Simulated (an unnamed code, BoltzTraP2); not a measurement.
# KLiBr2 (invented, alpha-NaFeO2 type): deformation potentials from strained cells

Aim: how do the band edges of KLiBr2 (invented, alpha-NaFeO2 type) move and split under small strains? The cell was relaxed beforehand at this level; its volume lies 3.8 % under that of the starting entry.

Method: DFT PBEsol, scalar-relativistic, plane waves, PAW, in the unnamed code.

## Step 1: Starting point

Symmetry: R-3m, No. 166, trigonal system. Conventional cell: a = 4.170 Å, b = 4.170 Å, c = 21.329 Å, α = 90.00°, β = 90.00°, γ = 120.00°. Nearest to Li lie 6 Br at 2.81 Å. Nearest to K lie 6 Br at 3.19 Å. Nearest to Br lie 3 Li at 2.81 Å and 3 K at 3.19 Å. Farther neighbours and most contacts between anions are not listed.

## Step 2: Tight relaxation

The runs that follow take small differences, which need a base closer to rest than an ordinary relaxation gives.

The input, input.yaml:

```yaml
crystal:
  lattice:
    - [2.0848708093, 1.2037005536, 7.1096984448]
    - [-2.0848708093, 1.2037005536, 7.1096984448]
    - [0.0, -2.4074016154, 7.1096983587]
  atoms:
    - { symbol: Li, position: [1.0, 0.0, 0.0] }
    - { symbol: K, position: [0.5, 0.5, 0.5] }
    - { symbol: Br, position: [0.2649406359, 0.2649406359, 0.2649406359] }
    - { symbol: Br, position: [0.7350593641, 0.7350593641, 0.7350593641] }
kpoints:
  mp_grid: { grid: [6, 6, 6] }
hamiltonian:
  xc: pbesol
scf:
  occupations: { method: fixed }
output:
  forces: true
  stress: true
  eigenvalues: true
relax:
  adjacent_minimum: "off"
  f_tol: 0.001
  max_steps: 60
  cell: { stress_tol: 0.01 }
```

Command:

```
$ dft run input.yaml --threads 2 --pin off --max-ram 5120MiB --backend cpu --events-out ev --progress --plain --runs-dir out
```

Numbers of over 12 decimals in the logs are rounded to 6 here.

The program printed:

```text
[...]
cell:  # Å, volume = 107.0147 Å³
    - [2.083139, 1.202701, 7.118957]
    - [-2.083139, 1.202701, 7.118957]
    - [0, -2.405402, 7.118957]
  atoms:
    - { symbol: Li, position: [1.0, 5.551115123125783e-17, 0.0] }
    - { symbol: K, position: [0.5, 0.5, 0.500000] }
    - { symbol: Br, position: [0.264971, 0.264971, 0.264971] }
    - { symbol: Br, position: [0.735029, 0.735029, 0.735029] }
[key lines of the parts left out:]
SCF converged after 4 iterations
Free energy (F): -7198.383443 eV
Fermi energy:    1.884606 eV
P = ⅓ Tr σ = -0.0011 GPa (-0.011 kbar)
```

Wall time 3.3 s (2 threads of AMD EPYC 9R45, shared host); peak memory 0.47 GiB.

Relaxation path:

```csv
step,energy less that of the first step (eV),largest force component (eV/Å),pressure (GPa),volume (Å³)
1,0.0000,0.0024,0.00,107.05
2,0.0000,0.0001,0.00,107.02
3,0.0000,0.0012,0.00,107.02
4,0.0000,0.0017,0.00,107.03
5,0.0000,0.0001,0.00,107.01
6*,0.0000,0.0001,0.00,107.01
```

Relaxation steps marked * repeat the geometry before them on a plane-wave basis chosen anew for their cell, so energy and pressure can jump there. Relaxation step 4 was tried and not accepted.

The run keeps the 12 symmetry operations that it works with, so distortions that break them were not tested.

| conventional cell, symmetrised | before | after | change |
| --- | --- | --- | --- |
| a (Å) | 4.170 | 4.166 | -0.1 % |
| b (Å) | 4.170 | 4.166 | -0.1 % |
| c (Å) | 21.329 | 21.357 | +0.1 % |
| volume (Å³/atom) | 26.76 | 26.75 | -0.0 % |

Final coordinates:

```xyz
4
Lattice="2.0831 1.2027 7.1190 -2.0831 1.2027 7.1190 0.0000 -2.4054 7.1190" Properties=species:S:1:pos:R:3 pbc="T T T"
Li    2.0831    1.2027    7.1190
K     0.0000    0.0000   10.6784
Br    0.0000    0.0000    5.6589
Br    0.0000    0.0000   15.6979
```

Numbers from this step:

| Item | Value |
| --- | --- |
| free energy | -7198.3834 eV |
| pressure | -0.001062 GPa |
| energy per atom | -1799.5959 eV |
| volume per atom | 26.75 Å³ |
| VBM k | 0, 0, 0 |
| CBM k | 0, 0, 0 |
| gap on the ground-state mesh | 4.341 eV |
| direct gap on the ground-state mesh | 4.341 eV |

The cell shrank by 0.0 % in volume.

## Step 3: Curvature at the band edges

Central differences along 13 directions give the curvature at each extremum. Two step lengths are used, which the caption names.

The input, input.yaml:

```yaml
crystal:
  lattice:
    - [2.0831389144, 1.2027006433, 7.1189572739]
    - [-2.0831389144, 1.2027006433, 7.1189572739]
    - [0.0, -2.4054017956, 7.1189571879]
  atoms:
    - { symbol: Li, position: [1.0, 0.0, 0.0] }
    - { symbol: K, position: [0.5, 0.5, 0.5] }
    - { symbol: Br, position: [0.2649708044, 0.2649708044, 0.2649708044] }
    - { symbol: Br, position: [0.7350291956, 0.7350291956, 0.7350291956] }
kpoints:
  mp_grid: { grid: [6, 6, 6] }
hamiltonian:
  xc: pbesol
scf:
  occupations: { method: gaussian, width: 0.01 }
  n_extra_bands: 10
output:
  eigenvalues: true
  eigenstates:
    kpoints:
      - [0.0, 0.0, 0.0]
      - [0.002652335, -0.002652335, 0.0]
      - [0.001531326, 0.001531326, -0.003062653]
      - [0.009064138, 0.009064138, 0.009064138]
      - [0.002958295, -0.000792673, -0.002165622]
      - [0.000792673, -0.002958295, 0.002165622]
      - [0.008284797, 0.004533829, 0.006409313]
      - [-0.004533829, -0.008284797, -0.006409313]
      [... 98 more points cut here ...]
checkpoint:
  read: start.run
  write: ck
  compress: false
  write_wavefunctions: false
  write_every: 100000
```

The program printed:

```text
Warning: checkpoint.read: basis.xc_grid differs: saved 2, current 1 (points along each axis for each point of the dense box; where the key is left out runs that use forces, runs that use the stress, dielectric runs by a finite field, finite-displacement phonons, runs of phonons.displacement_patterns under a GGA or a meta-GGA, phonons by method: dfpt, dielectric runs by the response, runs on support functions, runs on [...]
[...]
--- Band table (eV; the first three rows and the last of 32) ---
  k-point 0: bands = [... 9 lower, 1.5419, 1.8799, 1.8799, 1.8846, 6.2252, 7.7323, 8.9285, 10.0167, ... 6 higher]
  k-point 1: bands = [... 9 lower, 1.3580, 1.3814, 1.8007, 1.8417, 6.9656, 8.2602, 9.1860, 9.8568, ... 6 higher]
  k-point 2: bands = [... 9 lower, 0.7937, 1.1104, 1.5851, 1.7452, 8.1015, 8.2803, 9.2498, 10.0550, ... 6 higher]
  k-point 31: bands = [... 9 lower, 1.6644, 1.6644, 1.7485, 1.7485, 7.3602, 7.7954, 8.1391, 9.7606, ... 6 higher]
[key lines of the parts left out:]
SCF converged after 3 iterations
Free energy (F): -7198.383505 eV
Fermi energy:    4.054928 eV
```

Elapsed: 1.6 s, on 2 threads; peak memory 0.46 GiB; 3 s of CPU time.

Numbers from this step:

- free energy: -7198.3835 eV
- gap: 4.341 eV
- least direct gap at the extrema: 4.341 eV

Principal masses from central differences at 0.008 and 0.03 1/Å; none where several bands meet, where no mass tensor could be fitted or where the gap at the point is too small for a parabola; none for the valence maximum, since another band lies close below it and the curvature changes within a few kT or between the two step lengths. Band extrema:

```csv
band,point,k1,k2,k3,valleys in the zone,degeneracy,E - E_VBM (eV),direct gap there (eV),m1 (m_e),m2 (m_e),m3 (m_e),DOS mass of one valley (m_e),conductivity mass (m_e),non-parabolicity (1/eV)
conduction,Γ,0,0,0,1,1,4.341,4.341,0.326,0.366,0.366,0.352,0.351,-
valence,Γ,0,0,0,1,1,0,4.341,-,-,-,-,-,-
```

The refined gap is 4.341 eV, within a few meV of the value on the ground-state mesh.

## Step 4: Strained cell: uniform, +0.5 %

Uniform scaling of the cell gives the volume potentials and the stiffness against it.

The cell differs from the one that the last finished run ended in (a 7.514 → 7.552 Å, b 7.514 → 7.552 Å, c 7.514 → 7.552 Å).

The input, input.yaml:

```yaml
crystal:
  lattice:
    - [2.093554609, 1.2087141465, 7.1545520603]
    - [-2.093554609, 1.2087141465, 7.1545520603]
    - [0.0, -2.4174288046, 7.1545519739]
  atoms:
    - { symbol: Li, position: [1.0, 0.0, 0.0] }
    - { symbol: K, position: [0.5, 0.5, 0.5] }
    - { symbol: Br, position: [0.2649708044, 0.2649708044, 0.2649708044] }
    - { symbol: Br, position: [0.7350291956, 0.7350291956, 0.7350291956] }
kpoints:
  mp_grid: { grid: [6, 6, 6] }
hamiltonian:
  xc: pbesol
scf:
  occupations: { method: gaussian, width: 0.01 }
  n_extra_bands: 7
output:
  forces: true
  stress: true
  eigenvalues: true
  eigenstates: { kpoints: [[0.0, 0.0, 0.0], [0.0, 0.0, 0.0]] }
  write_potential: true
  volumetric_format: npy
relax:
  adjacent_minimum: "off"
  f_tol: 0.002
  max_steps: 30
```

The program printed:

```text
[...]
--- Relaxed structure (3 steps of the walk, 3 accepted, 0 SCFs on fresh bases) ---
  F+E_penalty+E_count = -7198.38187399 eV   max|allowed force component| = 2.735e-7 eV/Å
  atoms:
    - { symbol: Li, position: [1.0, 1.1102230246251565e-16, -5.551115123125783e-17] }
    - { symbol: K, position: [0.500000, 0.500000, 0.500000] }
    - { symbol: Br, position: [0.264877, 0.264877, 0.264877] }
    - { symbol: Br, position: [0.735123, 0.735123, 0.735123] }
[key lines of the parts left out:]
SCF converged after 4 iterations
Free energy (F): -7198.381874 eV
Fermi energy:    3.910420 eV
P = ⅓ Tr σ = -0.3055 GPa (-3.055 kbar)
```

Elapsed: 1.9 s, on 2 threads; peak memory 0.47 GiB.

No atom moved by 0.005 Å in the relaxation.

From the run's Fermi level; bands 1 to 13 are filled. Levels at the listed points:

| k1 | k2 | k3 | band 11 (eV) | band 12 (eV) | band 13 (eV) | band 14 (eV) | band 15 (eV) | band 16 (eV) |
| --- | --- | --- | --- | --- | --- | --- | --- | --- |
| 0 | 0 | 0 | -2.151 | -2.151 | -2.151 | 2.151 | 3.689 | 4.89 |
| 0 | 0 | 0 | -2.151 | -2.151 | -2.151 | 2.151 | 3.689 | 4.89 |

The pressure is -0.31 GPa.

## Step 5: Strained cell: uniform, -0.5 %

The same strain reversed: the difference of the two runs gives the linear term.

The cell differs from the one that the last finished run ended in (a 7.552 → 7.477 Å, b 7.552 → 7.477 Å, c 7.552 → 7.477 Å).

Changes to input.yaml since step 4:

```diff
@@ -2,5 +2,5 @@
   lattice:
-    - [2.093554609, 1.2087141465, 7.1545520603]
-    - [-2.093554609, 1.2087141465, 7.1545520603]
-    - [0.0, -2.4174288046, 7.1545519739]
+    - [2.0727232198, 1.1966871401, 7.0833624876]
+    - [-2.0727232198, 1.1966871401, 7.0833624876]
+    - [0.0, -2.3933747867, 7.083362402]
   atoms:
```

The program printed:

```text
[...]
Crystal: 4 atoms, lattice volume = 105.418 Å³
Basis set: ecut = 420 eV, 2021 PW (Γ), FFT grids on a1−a2, a2, −a2+a3, exchange–correlation on 60×100×60 points (8 copies of the dense FFT grid, shifted against one another)
Bands: 20, of which v1, the nominal top of the filled ones, is band 13 counted from 1 (12 counted from 0)
Symmetry: 12 space group operations
[...]
--- Relaxed structure (3 steps of the walk, 3 accepted, 0 SCFs on fresh bases) ---
  F+E_penalty+E_count = -7198.38183808 eV   max|allowed force component| = 6.675e-6 eV/Å
  atoms:
    - { symbol: Li, position: [1.0, 0.0, 5.551115123125783e-17] }
    - { symbol: K, position: [0.5, 0.5, 0.500000] }
    - { symbol: Br, position: [0.265064, 0.265064, 0.265064] }
    - { symbol: Br, position: [0.734936, 0.734936, 0.734936] }
[key lines of the parts left out:]
SCF converged after 4 iterations
Free energy (F): -7198.381838 eV
Fermi energy:    4.203061 eV
P = ⅓ Tr σ = 0.3275 GPa (3.275 kbar)
```

Run time: 1.9 s. Hardware: 2 threads; peak memory 0.47 GiB; 3.5 s of CPU time.

No atom moved by 0.005 Å in the relaxation.

From the run's Fermi level; bands 1 to 13 are filled. Levels at the listed points:

```
k1  k2  k3  band 11 (eV)  band 12 (eV)  band 13 (eV)  band 14 (eV)  band 15 (eV)  band 16 (eV)
 0   0   0          -2.2          -2.2        -2.191         2.191         3.664         4.855
 0   0   0          -2.2          -2.2        -2.191         2.191         3.664         4.855
```

The pressure is 0.33 GPa.

## Step 6: Strained cell: along x, +0.5 %

A stretch along x gives the potentials and stresses for that axis.

Changes to input.yaml since step 5:

```diff
@@ -2,5 +2,5 @@
   lattice:
-    - [2.0727232198, 1.1966871401, 7.0833624876]
-    - [-2.0727232198, 1.1966871401, 7.0833624876]
-    - [0.0, -2.3933747867, 7.083362402]
+    - [2.093554609, 1.2027006433, 7.1189572739]
+    - [-2.093554609, 1.2027006433, 7.1189572739]
+    - [0.0, -2.4054017956, 7.1189571879]
   atoms:
```

The program printed:

```text
[...]
Crystal: 4 atoms, lattice volume = 107.550 Å³
Basis set: ecut = 420 eV, 2083 PW (Γ), FFT grids on a1−a2, a2, −a2+a3, exchange–correlation on 60×108×60 points (8 copies of the dense FFT grid, shifted against one another)
Bands: 20, of which v1, the nominal top of the filled ones, is band 13 counted from 1 (12 counted from 0)
Symmetry: 4 space group operations
[...]
--- Relaxed structure (3 steps of the walk, 3 accepted, 0 SCFs on fresh bases) ---
  F+E_penalty+E_count = -7198.38320901 eV   max|allowed force component| = 1.662e-3 eV/Å
  atoms:
    - { symbol: Li, position: [1.0, 5.551115123125783e-17, 5.551115123125783e-17] }
    - { symbol: K, position: [0.5, 0.5, 0.5] }
    - { symbol: Br, position: [0.264209, 0.264209, 0.266462] }
    - { symbol: Br, position: [0.735791, 0.735791, 0.733538] }
[key lines of the parts left out:]
SCF converged after 4 iterations
Free energy (F): -7198.383209 eV
Fermi energy:    4.010872 eV
P = ⅓ Tr σ = -0.0986 GPa (-0.986 kbar)
```

Wall time 3.4 s (2 threads); peak memory 0.51 GiB.

The steps of the relaxation:

| step | energy less that of the first step (eV) | largest force component (eV/Å) |
| --- | --- | --- |
| 1 | 0.0000 | 0.0074 |
| 2 | 0.0000 | 0.0026 |
| 3 | 0.0000 | 0.0017 |

The run keeps the 4 symmetry operations that it works with, so distortions that break them were not tested.

Final coordinates:

```xyz
4
Lattice="2.0936 1.2027 7.1190 -2.0936 1.2027 7.1190 0.0000 -2.4054 7.1190" Properties=species:S:1:pos:R:3 pbc="T T T"
Li    2.0936    1.2027    7.1190
K     0.0000    0.0000   10.6784
Br    0.0000   -0.0054    5.6587
Br    0.0000    0.0054   15.6982
```

From the run's Fermi level; bands 1 to 13 are filled. Levels at the listed points:

```
k1  k2  k3  band 11 (eV)  band 12 (eV)  band 13 (eV)  band 14 (eV)  band 15 (eV)  band 16 (eV)
 0   0   0        -2.177        -2.177        -2.161         2.161         3.671         4.885
 0   0   0        -2.177        -2.177        -2.161         2.161         3.671         4.885
```

First to last step the energy falls by 0.000 eV; the largest move, 0.005 Å, is that of Br4 and 1 other atom alike.

## Step 7: Strained cell: along x, -0.5 %

The opposite sign, so that central differences cancel the even orders.

The cell differs from the one that the last finished run ended in (γ 32.3 → 32.0°; other edges change by under 0.2 %).

Changes to input.yaml since step 6:

```diff
@@ -2,4 +2,4 @@
   lattice:
-    - [2.093554609, 1.2027006433, 7.1189572739]
-    - [-2.093554609, 1.2027006433, 7.1189572739]
+    - [2.0727232198, 1.2027006433, 7.1189572739]
+    - [-2.0727232198, 1.2027006433, 7.1189572739]
     - [0.0, -2.4054017956, 7.1189571879]
```

The program printed:

```text
[...]
Crystal: 4 atoms, lattice volume = 106.480 Å³
Basis set: ecut = 420 eV, 2055 PW (Γ), FFT grids on a1−a2, a2, −a2+a3, exchange–correlation on 60×108×60 points (8 copies of the dense FFT grid, shifted against one another)
Bands: 20, of which v1, the nominal top of the filled ones, is band 13 counted from 1 (12 counted from 0)
Symmetry: 4 space group operations
[...]
--- Relaxed structure (3 steps of the walk, 3 accepted, 0 SCFs on fresh bases) ---
  F+E_penalty+E_count = -7198.38320774 eV   max|allowed force component| = 1.551e-3 eV/Å
  atoms:
    - { symbol: Li, position: [1.0, 5.551115123125783e-17, -5.551115123125783e-17] }
    - { symbol: K, position: [0.5, 0.5, 0.5] }
    - { symbol: Br, position: [0.265718, 0.265718, 0.263511] }
    - { symbol: Br, position: [0.734282, 0.734282, 0.736489] }
[key lines of the parts left out:]
SCF converged after 4 iterations
Free energy (F): -7198.383208 eV
Fermi energy:    4.103868 eV
P = ⅓ Tr σ = 0.0998 GPa (0.998 kbar)
```

Wall time 3.4 s (2 threads); peak memory 0.52 GiB.

Relaxation path:

| step | energy less that of the first step (eV) | largest force component (eV/Å) |
| --- | --- | --- |
| 1 | 0.0000 | 0.0074 |
| 2 | 0.0000 | 0.0025 |
| 3 | 0.0000 | 0.0016 |

Forces are held to the 4 operations that the run works with; a distortion that breaks them can't arise in this run.

Final coordinates:

```cif
data_structure
_symmetry_space_group_name_H-M 'P 1'
_symmetry_Int_Tables_number 1
_cell_length_a 7.5115
_cell_length_b 7.5115
_cell_length_c 7.5144
_cell_angle_alpha 32.154
_cell_angle_beta 32.154
_cell_angle_gamma 32.036
_cell_volume 106.48
loop_
_atom_site_label
_atom_site_type_symbol
_atom_site_fract_x
_atom_site_fract_y
_atom_site_fract_z
_atom_site_occupancy
Li1 Li 0.00000 0.00000 0.00000 1
K2 K 0.50000 0.50000 0.50000 1
Br3 Br 0.26572 0.26572 0.26351 1
Br4 Br 0.73428 0.73428 0.73649 1
```

From the run's Fermi level; bands 1 to 13 are filled. Levels at the listed points:

```csv
k1,k2,k3,band 11 (eV),band 12 (eV),band 13 (eV),band 14 (eV),band 15 (eV),band 16 (eV)
0,0,0,-2.187,-2.177,-2.175,2.175,3.679,4.857
0,0,0,-2.187,-2.177,-2.175,2.175,3.679,4.857
```

(Continued in part 2 of 2.)

[Launcher and loader lines and one remark on files are left out of these logs.]

[Logs are printed without paths, hosts, clocks, repeated set-up lines and the standing remarks that a program may print on its own settings, such as how far it seeks lower states.]

[Hosts, paths, dates, database ids (printed as entryN), source tags and the programs' standing remarks are cut or masked in the printed files.]
